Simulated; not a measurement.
# SnTe (puckered): the gap up the ladder of methods

Aim: the gap of SnTe (puckered) at several levels of theory on one structure, with the time that each takes.

Method: density functionals, hybrids and G0W0, plane waves, PAW.

Report form: the programs' logs are mostly left out.

## (1) The starting structure

The cell holds 4 atoms: 2 Sn and 2 Te. Cell: a = 4.671 Å, b = 4.545 Å, c = 29.400 Å, α = 90.0°, β = 90.0°, γ = 90.0°. Vacuum lies along c.

Structure file:

```cif
data_structure
_symmetry_space_group_name_H-M 'P 1'
_symmetry_Int_Tables_number 1
_cell_length_a 4.6712
_cell_length_b 4.5448
_cell_length_c 29.4000
_cell_angle_alpha 90.000
_cell_angle_beta 90.000
_cell_angle_gamma 90.000
_cell_volume 624.16
loop_
_atom_site_label
_atom_site_type_symbol
_atom_site_fract_x
_atom_site_fract_y
_atom_site_fract_z
_atom_site_occupancy
Sn1 Sn 0.08113 0.25000 0.45350 1
Sn2 Sn 0.58113 0.75000 0.54650 1
Te3 Te 0.52887 0.75000 0.44720 1
Te4 Te 0.02887 0.25000 0.55280 1
```

The structure was relaxed with PBE-D3(BJ). In the band run's own cell and settings the largest force is 0.07 eV/Å. The runs that relaxed it are not among those shown. Spin-orbit coupling is left out unless a step names it. The Coulomb interaction is cut off across the vacuum.

The logs state that the PAW files were generated under PBE.

## (2) PBE on the 4×4×1 mesh

Levels along a band path and on the mesh show where this functional puts the band edges.

This step: DFT, PBE, plane waves, PAW; PAW set soft_1.

The input, input.yaml:

```yaml
crystal:
  lattice:
    - [4.6712448438, 0.0, 0.0]
    - [0.0, 4.5447962522, 0.0]
    - [0.0, 0.0, 29.4]
  atoms:
    - { symbol: Sn, position: [0.0811303308, 0.25, 0.4534961932] }
    - { symbol: Sn, position: [0.5811303308, 0.75, 0.5465038068] }
    - { symbol: Te, position: [0.5288696692, 0.75, 0.447203926] }
    - { symbol: Te, position: [0.0288696692, 0.25, 0.552796074] }
  periodic: [true, true, false]
kpoints:
  mp_grid: { grid: [4, 4, 1] }
  band_path:
    path: [[0, 0, 0], [0.5, 0, 0], [0.5, 0.5, 0], [0, 0.5, 0], [0, 0, 0]]
    npoints: 10
hamiltonian:
  xc: pbe
  pseudopotentials: { kind: paw, paw: { folder: soft_1 } }
scf:
  occupations: { method: fermi_dirac, width: 0.02 }
  n_extra_bands: 5
output:
  eigenvalues: true
  forces: true
  stress: true
  write_density: true
  write_potential: true
  elf: true
  volumetric_format: npy
```

The run is started by

```console
> dft run input.yaml --threads 3 --pin off --max-ram 92160MiB --backend cuda --events-out ev --progress --plain --runs-dir out --devices 1 --max-vram 13GiB
```

Run time: 13 s. Hardware: 1 × NVIDIA H100 80GB HBM3 (shared by 6 runs) with 3 threads of AMD EPYC 7R13 (Zen 3), shared host; peak memory 1.2 GiB; 7.7 s of CPU time.

Numbers from this step:

```
filled bands                    : 30
gap                             : 0.8477 eV
valence top at                  : k = (0.400, 0.000, 0.000)
conduction bottom at            : k = (0.000, 0.400, 0.000)
least direct gap                : 0.8536 eV
cell height                     : 29.40 Å
thickness between outer atoms   : 3.104 Å
ionisation potential (top face) : 4.207 eV
electron affinity (top face)    : 3.359 eV
```

Over mesh and path the gap is 0.848 eV, from k = (0.400, 0.000, 0.000) to k = (0.000, 0.400, 0.000). The least direct gap found is 0.854 eV, at k = (0.400, 0.000, 0.000). On the 4×4×1 mesh alone the same run gives 1.507 eV, so that mesh misses an edge of PBE: 1.507 − 0.848 = +0.659 eV.

## (3) PBE+SOC on the 4×4×1 mesh

This run has two-component orbitals with spin-orbit coupling.

This step: DFT, PBE with spin-orbit coupling, plane waves, PAW; PAW set soft_1.

The input, input.yaml:

```yaml
crystal:
  lattice:
    - [4.6712448438, 0.0, 0.0]
    - [0.0, 4.5447962522, 0.0]
    - [0.0, 0.0, 29.4]
  atoms:
    - { symbol: Sn, position: [0.0811303308, 0.25, 0.4534961932] }
    - { symbol: Sn, position: [0.5811303308, 0.75, 0.5465038068] }
    - { symbol: Te, position: [0.5288696692, 0.75, 0.447203926] }
    - { symbol: Te, position: [0.0288696692, 0.25, 0.552796074] }
  periodic: [true, true, false]
kpoints:
  mp_grid: { grid: [4, 4, 1] }
  band_path:
    path:
      - [0.0, 0.0, 0.0]
      - [0.5, 0.0, 0.0]
      - [0.5, 0.5, 0.0]
      - [0.0, 0.5, 0.0]
      - [0.4, 0.0, 0.0]
      - [0.0, 0.4, 0.0]
    npoints: 1
hamiltonian:
  xc: pbe
  pseudopotentials: { kind: paw_fr, paw: { folder: soft_1 } }
scf:
  occupations: { method: fermi_dirac, width: 0.02 }
  n_extra_bands: 10
magnetization:
  noncollinear: true
  spin_orbit: true
output:
  eigenvalues: true
  forces: true
  stress: true
```

Wall time 19 s (1 × NVIDIA H100 80GB HBM3 (shared by 6 runs) with 3 threads); peak memory 1.3 GiB.

This step gave:

- gap: 0.7407 eV
- valence top at: k = (0.400, 0.000, 0.000)
- conduction bottom at: k = (0.000, 0.400, 0.000)
- least direct gap: 0.7644 eV
- cell height: 29.40 Å
- thickness between outer atoms: 3.104 Å
- ionisation potential (top face): 4.170 eV
- electron affinity (top face): 3.429 eV

Over mesh and listed points the gap is 0.741 eV, from k = (0.400, 0.000, 0.000) to k = (0.000, 0.400, 0.000). The least direct gap found is 0.764 eV, at k = (0.400, 0.000, 0.000). On the 4×4×1 mesh alone the same run gives 1.348 eV, so that mesh misses an edge of PBE+SOC: 1.348 − 0.741 = +0.607 eV. PBE+SOC against PBE: 0.741 − 0.848 = −0.107 eV, with the same mesh, set of files (read in its fully relativistic form for the spin-orbit run) and cutoff, and both edges at the same k points. The spin-orbit run sees mesh and listed points alone, so its gap is an upper bound: the coupling can move an edge off these points, the more so as this crystal has no centre of inversion, and the change over the zone, its sign included where it is small, is not known.

## (4) HSE06 on the 4×4×1 mesh

HSE06 mixes in a quarter of exact exchange at short range.

This step: DFT, HSE06, plane waves, PAW; PAW set soft_1.

input.yaml, the sections that differ from step 3:

```yaml
hamiltonian:
  xc: hse06
  pseudopotentials: { kind: paw, paw: { folder: soft_1 } }
scf:
  occupations: { method: fixed }
  n_extra_bands: 5
output:
  eigenvalues: true
  write_density: true
  write_potential: true
  elf: true
  volumetric_format: npy
# crystal, kpoints: as in step 3
# magnetization: removed
```

Run time: 63 s. Hardware: 1 × NVIDIA H100 80GB HBM3 (shared by 6 runs) with 3 threads; peak memory 1.7 GiB; 55 s of CPU time.

This step gave:

* gap: 1.160 eV
* valence top at: k = (0.400, 0.000, 0.000)
* conduction bottom at: k = (0.400, 0.000, 0.000)
* least direct gap: 1.160 eV
* ionisation potential (top face): 4.413 eV
* electron affinity (top face): 3.254 eV
* exact-exchange fraction: 0.25

Over mesh and listed points the gap is 1.160 eV, direct, at k = (0.400, 0.000, 0.000). On the 4×4×1 mesh alone the same run gives 1.841 eV, so that mesh misses an edge of HSE06: 1.841 − 1.160 = +0.681 eV. HSE06 against PBE: 1.160 − 0.848 = +0.312 eV. Mesh, set of files and cutoff are the same, but the conduction bottom lies at another k point, so this need not be the shift of one pair of states. The program's warnings for this run: xc potential rough in thin density.

## (5) G0W0@PBE, 4×4×1 mesh, 830 empty bands, screening to 70 eV, PAW set soft_1 files

G0W0 replaces the xc potential by a self-energy built once from the orbitals of the start. Levels are corrected in the window of bands that the input names, at points of the mesh.

This step: G0W0 on PBE, plane waves, PAW; PAW set soft_1.

The input, input.yaml:

```yaml
crystal:
  lattice:
    - [4.6712448438, 0.0, 0.0]
    - [0.0, 4.5447962522, 0.0]
    - [0.0, 0.0, 29.4]
  atoms:
    - { symbol: Sn, position: [0.0811303308, 0.25, 0.4534961932] }
    - { symbol: Sn, position: [0.5811303308, 0.75, 0.5465038068] }
    - { symbol: Te, position: [0.5288696692, 0.75, 0.447203926] }
    - { symbol: Te, position: [0.0288696692, 0.25, 0.552796074] }
  periodic: [true, true, false]
kpoints:
  mp_grid: { grid: [4, 4, 1] }
hamiltonian:
  xc: pbe
  pseudopotentials: { kind: paw, paw: { folder: soft_1 } }
scf:
  occupations: { method: fixed }
  convergence: { dr2_threshold: 1.0e-10 }
gw:
  n_empty_bands: 830
  ecut_chi: 70.0
  qp_bands: [v2, c2]
  qp_kpoints: band_edges
  screening: { model: contour_deformation }
```

Wall time 39 s (1 × NVIDIA H100 80GB HBM3 (shared by 6 runs) with 3 threads); peak memory 3.6 GiB.

Numbers from this step:

- bands summed: 860
- plane waves in the screening matrix: 809
- G0W0 gap over the corrected points: 1.942 eV
- k of the valence top: -0.5, 0, 0
- k of the conduction bottom: 0, -0.5, 0
- starting gap on the mesh: 1.507 eV
- Z at the valence top: 0.7047
- Z at the conduction bottom: 0.7093
- least direct G0W0 gap over the corrected points: 2.014 eV

Over 6 of 9 irreducible mesh points the G0W0 gap is 1.942 eV, from k = (-0.500, 0.000, 0.000) to k = (0.000, -0.500, 0.000). The PBE gap of this run on the mesh is 1.507 eV. The two states that bound the G0W0 gap lie that far apart at the start, so the correction of the gap is 1.942 − 1.507 = +0.435 eV.

## (6) Gap and time by level

Each gap is the least one over the points named; times are wall times on shared hosts, not benchmarks. A G0W0 time includes the run's own self-consistent start. Runs with listed points see these and the mesh alone, so an edge that moves elsewhere is missed. Rows marked * are further runs, not shown as steps, whose inputs differ from the G0W0 step on the same start in the columns given; solver thresholds can differ too.

| level | mesh | files, cutoff | bands summed, screening | points | gap (eV) | valence top | conduction bottom | least direct gap (eV) | time |
| --- | --- | --- | --- | --- | --- | --- | --- | --- | --- |
| PBE | 4×4×1 | soft_1 PAW, 420 eV | - | mesh and path | 0.848 | (0.400, 0.000, 0.000) | (0.000, 0.400, 0.000) | 0.854 | 13 s |
| PBE+SOC | 4×4×1 | soft_1 PAW, 420 eV | - | mesh and listed points | 0.741 | (0.400, 0.000, 0.000) | (0.000, 0.400, 0.000) | 0.764 | 19 s |
| HSE06 | 4×4×1 | soft_1 PAW, 420 eV | - | mesh and listed points | 1.160 | (0.400, 0.000, 0.000) | (0.400, 0.000, 0.000) | 1.160 | 63 s |
| G0W0@PBE* | 4×4×1 | soft_1 PAW, 420 eV | 361, 38 eV | 6 of 9 irreducible mesh points | 1.889 | (-0.500, 0.000, 0.000) | (0.000, -0.500, 0.000) | 1.986 | 39 s |
| G0W0@PBE | 4×4×1 | soft_1 PAW, 420 eV | 860, 70 eV | 6 of 9 irreducible mesh points | 1.942 | (-0.500, 0.000, 0.000) | (0.000, -0.500, 0.000) | 2.014 | 39 s |

## (7) Results

- PBE, over mesh and path: 0.848 eV
- PBE+SOC, over mesh and listed points: 0.741 eV
- HSE06, over mesh and listed points: 1.160 eV
- G0W0@PBE (860 bands, 4×4×1), over 6 of 9 irreducible mesh points: 1.942 eV
- known limits: finite bands, screening cutoff and k mesh; no spin-orbit coupling in G0W0; screening cutoff under 40 eV in some runs

**Reading.** The rows run from 0.741 eV (PBE+SOC) to 1.942 eV (G0W0@PBE (860 bands, 4×4×1)). They differ in bands and screening cutoff of G0W0 and the points over which the gap was sought as well as in level, so only pairs that share these are like for like. PBE+SOC against PBE: 0.741 − 0.848 = −0.107 eV, with the same mesh, set of files (read in its fully relativistic form for the spin-orbit run) and cutoff, and both edges at the same k points. The spin-orbit run sees mesh and listed points alone, so its gap is an upper bound: the coupling can move an edge off these points, the more so as this crystal has no centre of inversion, and the change over the zone, its sign included where it is small, is not known. G0W0@PBE (860 bands, 4×4×1) moves the gap of its own start on the mesh by 1.942 − 1.507 = +0.435 eV, between the same two levels. Over mesh and path, PBE puts the valence top at k = (0.400, 0.000, 0.000) and conduction bottom at k = (0.000, 0.400, 0.000), where no G0W0 correction was computed. The G0W0 gap over the whole zone is therefore not known from this run; at its settings it can only be equal to or under the 1.942 eV found, and no correction is carried over from another point. For the start itself the gap is 0.848 eV over mesh and path and 1.507 eV on the mesh of the G0W0 run. What spin-orbit coupling does to the G0W0 levels was not computed, so no sum with the G0W0 gap is formed. For G0W0@PBE: from 361 bands and 38 eV to 860 bands and 70 eV the gap moves by 1.942 − 1.889 = +0.053 eV; bands and screening cutoff rise together, so their parts are not told apart. Two runs can't test a law of convergence, so the limit is not known. The G0W0 runs are scalar-relativistic. No pair of G0W0 runs that differ in the mesh alone is shown (4×4×1 is a supercell whose nearest images lie 18 Å apart), so the error from the mesh is not known here. G0W0 is shown with one set of atomic data (soft_1 PAW), so the error from the files is not known here. A screening cutoff under 40 eV is crude: G0W0@PBE with 361 bands at 38 eV.

[Paths, hosts, dates, memory and timing lines, banners, echoed tables and standing remarks are left out of the program output.]

[Logs are printed without paths, hosts, clocks, repeated set-up lines and the standing remarks that a program may print on its own settings, such as how far it seeks lower states.]

[Runs of the session that timed out or met a known fault of the program may be left out.]

[Cells called generated may have been cut or substituted from an entry of the Crystallography Open Database or the Materials Project.]

[Hosts, paths, dates, database ids (printed as entryN), source tags and the programs' standing remarks are cut or masked in the printed files.]
